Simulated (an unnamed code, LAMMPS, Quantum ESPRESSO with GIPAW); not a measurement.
# What 27Al, 29Si and 17O NMR sees in a model fluorine-bearing aluminosilicate glass

The model is a fluorine-bearing aluminosilicate glass of 36 atoms, Si3Al6Na6F6O15, relaxed by DFT.

```xyz
36
Lattice="7.8778 -0.1940 0.0460 -0.1940 7.7712 -0.2340 0.0460 -0.2340 7.9310" Properties=species:S:1:pos:R:3 pbc="T T T"
Si    3.3324    6.3820    7.1249
Si    2.5240    1.7483    2.7528
Si    6.3913    3.3730    0.5876
Al    5.1278    2.4262    5.7781
Al    2.2567    1.1368    5.8719
Al    4.5256    3.8534    3.0762
Al    0.3136    1.1332    0.3223
Al    0.6556    5.9475    0.8672
Al    5.3478    0.5019    1.4906
Na    4.2617    7.5471    4.0422
Na   -0.2185    7.4455    3.9679
Na    2.0622    5.3152    4.2180
Na    7.7717    3.0868    5.2415
Na    6.3553    5.6882    6.6223
Na    2.7803    3.5245    0.3081
F     4.0821    5.2050    6.2586
F     6.0041    7.4830    2.5270
F     5.8429    0.8225    5.6079
F     0.0679    5.4930    5.0963
F     1.0312    6.2861    2.5101
F     4.2024    5.5060    3.4829
O     6.5886    1.7152    0.9062
O     1.9044    1.0901    4.1206
O     2.8175    3.3436    3.0119
O     5.5407    3.1419    4.2602
O     3.4952    2.2661    6.2819
O     1.5476    1.5993    1.4754
O     2.2409    5.7980    0.1033
O     2.8726   -0.5100    6.1665
O     3.9880    1.0861    2.4220
O     6.1395    3.2850    6.9328
O    -0.1246    4.3740    0.8572
O     4.5255    7.3057   -0.0428
O    -0.2809    7.2195    0.1675
O     5.0894    3.8305    1.4211
O     0.7792    1.5239    6.6846
```

Atoms are numbered through the whole cell, in this order.

| atom | surroundings | further | mean bond (Å) | bridge angle (°) |
| --- | --- | --- | --- | --- |
| Si1 | Q3 | FO3; next 3 Al | 1.620 | 144 |
| Si2 | Q4 | O4; next 4 Al | 1.634 | 145 |
| Si3 | Q4 | O4; next 5 Al (an anion bridges three) | 1.637 | 140 |
| Al4 | Al[4] | FO3; next 2 Al, 1 Si | 1.742 | 132 |
| Al5 | Al[4] | O4; next 2 Al, 2 Si | 1.756 | 133 |
| Al6 | Al[4] | FO3; next 1 Al, 2 Si | 1.745 | 128 |
| Al7 | Al[4] | O4; next 3 Al, 2 Si (an anion bridges three) | 1.771 | 139 |
| Al8 | Al[4] | FO3; next 1 Al, 2 Si | 1.742 | 138 |
| Al9 | Al[4] | FO3; next 1 Al, 3 Si (an anion bridges three) | 1.760 | 155 |
| O22 | O on 3 (AlAlSi) | - | 1.797 | - |
| O23 | bridging Al-O-Si | near 2 Na | 1.713 | 137 |
| O24 | bridging Al-O-Si | near 2 Na | 1.713 | 117 |
| O25 | bridging Al-O-Al | near 1 Na | 1.721 | 130 |
| O26 | bridging Al-O-Al | near 1 Na | 1.721 | 132 |
| O27 | bridging Al-O-Si | near 1 Na | 1.683 | 166 |
| O28 | bridging Al-O-Si | near 1 Na | 1.688 | 142 |
| O29 | bridging Al-O-Si | near 2 Na | 1.701 | 140 |
| O30 | bridging Al-O-Si | near 1 Na | 1.695 | 159 |
| O31 | bridging Al-O-Si | near 2 Na | 1.690 | 135 |
| O32 | bridging Al-O-Si | - | 1.685 | 145 |
| O33 | bridging Al-O-Si | near 1 Na | 1.674 | 151 |
| O34 | bridging Al-O-Al | near 1 Na | 1.731 | 128 |
| O35 | bridging Al-O-Si | near 1 Na | 1.680 | 139 |
| O36 | bridging Al-O-Al | near 1 Na | 1.735 | 123 |

**Question.** What NMR parameters does DFT with PBEsol give for these sites (GIPAW shieldings, PAW field gradients)?

σ_iso holds no macroscopic shape term. C_Q is for 27Al and 17O.

| atom | σ_iso (ppm) | span (ppm) | C_Q (MHz) | η_Q |
| --- | --- | --- | --- | --- |
| Si1 | 407.7 | 80.6 | - | - |
| Si2 | 405.7 | 37.2 | - | - |
| Si3 | 403.7 | 66.0 | - | - |
| Al4 | 474.6 | 84.4 | -10.47 | 0.97 |
| Al5 | 473.1 | 62.6 | -6.64 | 0.98 |
| Al6 | 484.7 | 76.8 | -9.31 | 0.88 |
| Al7 | 481.0 | 71.4 | 9.42 | 0.84 |
| Al8 | 490.2 | 49.1 | -5.84 | 0.81 |
| Al9 | 502.4 | 30.0 | 7.10 | 0.68 |
| O22 | 202.4 | - | 4.48 | 0.60 |
| O23 | 206.3 | - | -4.00 | 0.29 |
| O24 | 207.0 | - | -3.09 | 0.48 |
| O25 | 240.3 | - | -2.19 | 0.99 |
| O26 | 231.3 | - | -1.90 | 0.86 |
| O27 | 214.3 | - | -4.58 | 0.16 |
| O28 | 221.3 | - | -4.38 | 0.41 |
| O29 | 205.5 | - | -3.98 | 0.52 |
| O30 | 201.5 | - | -4.65 | 0.23 |
| O31 | 207.1 | - | -3.72 | 0.43 |
| O32 | 226.8 | - | -4.59 | 0.33 |
| O33 | 223.5 | - | -4.80 | 0.22 |
| O34 | 229.5 | - | -2.44 | 0.67 |
| O35 | 207.3 | - | -3.85 | 0.34 |
| O36 | 223.5 | - | -2.02 | 0.85 |

The mean 29Si shift (read from the shieldings) (their first shells also differ in F and O) doesn't fall clearly at every step from Q3 to Q4 here (+3.0 ppm per bridge), as the usual order would have it. Over the 6 sites of class Al[4], σ_iso rises with the mean bridging angle, by 0.94 ppm for each degree (correlation +0.81; few points, so a rough guide). A cell this small, quenched at 50 K/ps, samples local units but gives no reliable shares of them. Strain and the lack of motion tend to raise the couplings of tetrahedral and modifier sites above measured ones. In tests on four oxide crystals this set-up gave field gradients 4 to 9 % above those of a second PAW code at oxygen, and 6 % below at Al in corundum. The response used a single k-point, (¼, ¼, ¼). In tests on three oxide cells of about 25 atoms that left errors of 1 to 3.5 ppm on Si and Al, under 1 ppm on B, Li and H and 5 to 12 ppm on O (r.m.s., against a shifted 2×2×2 mesh); other nuclei were not tested. Spans missed by up to 10 ppm on Si and Al and by tens of ppm on O, so none are given for anions.

Source: calculation with the unnamed code and Quantum ESPRESSO with GIPAW.

Measured cost of this study's runs, whether or not they are used above (PBEsol, Na2Al2SiO5F2, 36 atoms), on shared hosts:

| program | run | k-mesh | cutoff | hardware | wall time |
| --- | --- | --- | --- | --- | --- |
| unnamed code | SCF and fields at the nuclei | 2×2×2 | 420 eV | 4 threads of Arm Neoverse V1 | 21 s |

Each time is that of one step. Some steps read the files of earlier runs, which need not all be listed here.

[Logs are printed without paths, hosts, clocks, repeated set-up lines and the standing remarks that a program may print on its own settings, such as how far it seeks lower states.]

[Hosts, paths, dates, database ids (printed as entryN), source tags and the programs' standing remarks are cut or masked in the printed files.]

[Where a shifted k mesh is named, it is that of the shielding runs; field gradients and relaxations by the unnamed code can have run on the unshifted mesh.]

[This study's Quantum ESPRESSO runs used a patched development version (8.0dev).]
